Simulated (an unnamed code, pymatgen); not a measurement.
**Thermal motion in the pattern of SbMo2N**

Space group P6_3/mmc (no. 194), a = 3.3356 Å, c = 12.4970 Å.

| site | atom | x | y | z |
| --- | --- | --- | --- | --- |
| 2d | Sb | 2/3 | 1/3 | 1/4 |
| 4f | Mo | 1/3 | 2/3 | 0.0761 |
| 2a | N | 0 | 0 | 1/2 |

A made-up structure: cell and coordinates come from a PBE relaxation of a made-up starting structure.

Calculated with pymatgen: kinematic powder X-ray diffraction, neutral independent atoms without anomalous dispersion, Lorentz-polarisation factor of an unpolarised beam without monochromator.

Radiation: Co Kα (mean) X-rays, λ = 1.79026 Å; the 25 strongest lines, those present in all columns. Columns: (0) no thermal factor; (1) isotropic B of 0.22 Å² (Sb), 0.26 Å² (Mo) and 0.44 Å² (N); (2) isotropic B of 0.44 Å² (Sb), 0.52 Å² (Mo) and 0.88 Å² (N); (3) larger B, to be found. The cell is held.

```csv
2θ (°),hkl,s² (Å⁻²),I (0),I (1),I (2),I (3)
16.47,002,0.0064,0.2,0.2,0.2,0.2
33.30,004,0.0256,2.4,2.4,2.4,2.5
36.10,100,0.0300,24.8,25.0,25.2,25.6
37.09,101,0.0316,1.5,1.6,1.6,1.6
39.92,102,0.0364,0.6,0.6,0.6,0.6
44.31,103,0.0444,100.0,100.0,100.0,100.0
49.93,104,0.0556,0.2,0.2,0.2,0.3
50.91,006,0.0576,13.2,13.1,13.0,12.9
63.99,106,0.0876,12.4,12.1,11.8,11.3
64.92,110,0.0899,23.2,22.7,22.1,21.1
72.23,107,0.1084,1.6,1.6,1.6,1.5
74.95,114,0.1155,1.3,1.3,1.2,1.2
76.59,200,0.1198,3.0,2.9,2.8,2.6
77.20,201,0.1214,0.2,0.2,0.2,0.2
81.30,108,0.1324,0.1,0.1,0.1,0.1
81.98,203,0.1342,17.2,16.5,15.8,14.5
86.88,116,0.1475,18.5,17.6,16.8,15.2
91.33,109,0.1596,12.8,12.1,11.5,10.2
91.50,0 0 10,0.1601,0.3,0.3,0.3,0.3
97.91,206,0.1775,4.7,4.4,4.1,3.6
102.60,1 0 10,0.1900,0.7,0.6,0.6,0.5
105.72,207,0.1983,0.8,0.8,0.7,0.7
110.14,210,0.2097,3.8,3.5,3.2,2.8
110.77,211,0.2113,0.2,0.2,0.2,0.2
```

**Question.** What mean B follows from the first and last columns?

ln(I/I₀) falls as −2B s², with s = sin θ/λ. The slope over the lines that keep I > 1.5 is -1.99 Å², so B ≈ 0.99 Å². The last column used isotropic B of 0.88 Å² (Sb), 1.04 Å² (Mo) and 1.76 Å² (N); the stronger scatterers weigh most. In terms of ⟨u²⟩ = B/8π², that is 0.0126 Å².

Measured cost of this study's runs, whether or not they are used above (SbMo2N), all on 4 threads of Intel Xeon Platinum 8375C at 2.90GHz (Ice Lake), shared host:

| program | run | level | atoms | k-mesh | cutoff | runs | wall time |
| --- | --- | --- | --- | --- | --- | --- | --- |
| pymatgen | X-ray powder pattern | – | – | – | – | 4 | 1.4 to 1.7 s each |
| unnamed code | cell relaxation | PBE | 8 | 9×9×3 | 420 eV | 1 | 24 s |

[Logs are printed without paths, hosts, clocks, repeated set-up lines and the standing remarks that a program may print on its own settings, such as how far it seeks lower states.]

[A formula made up here can match a known compound.]
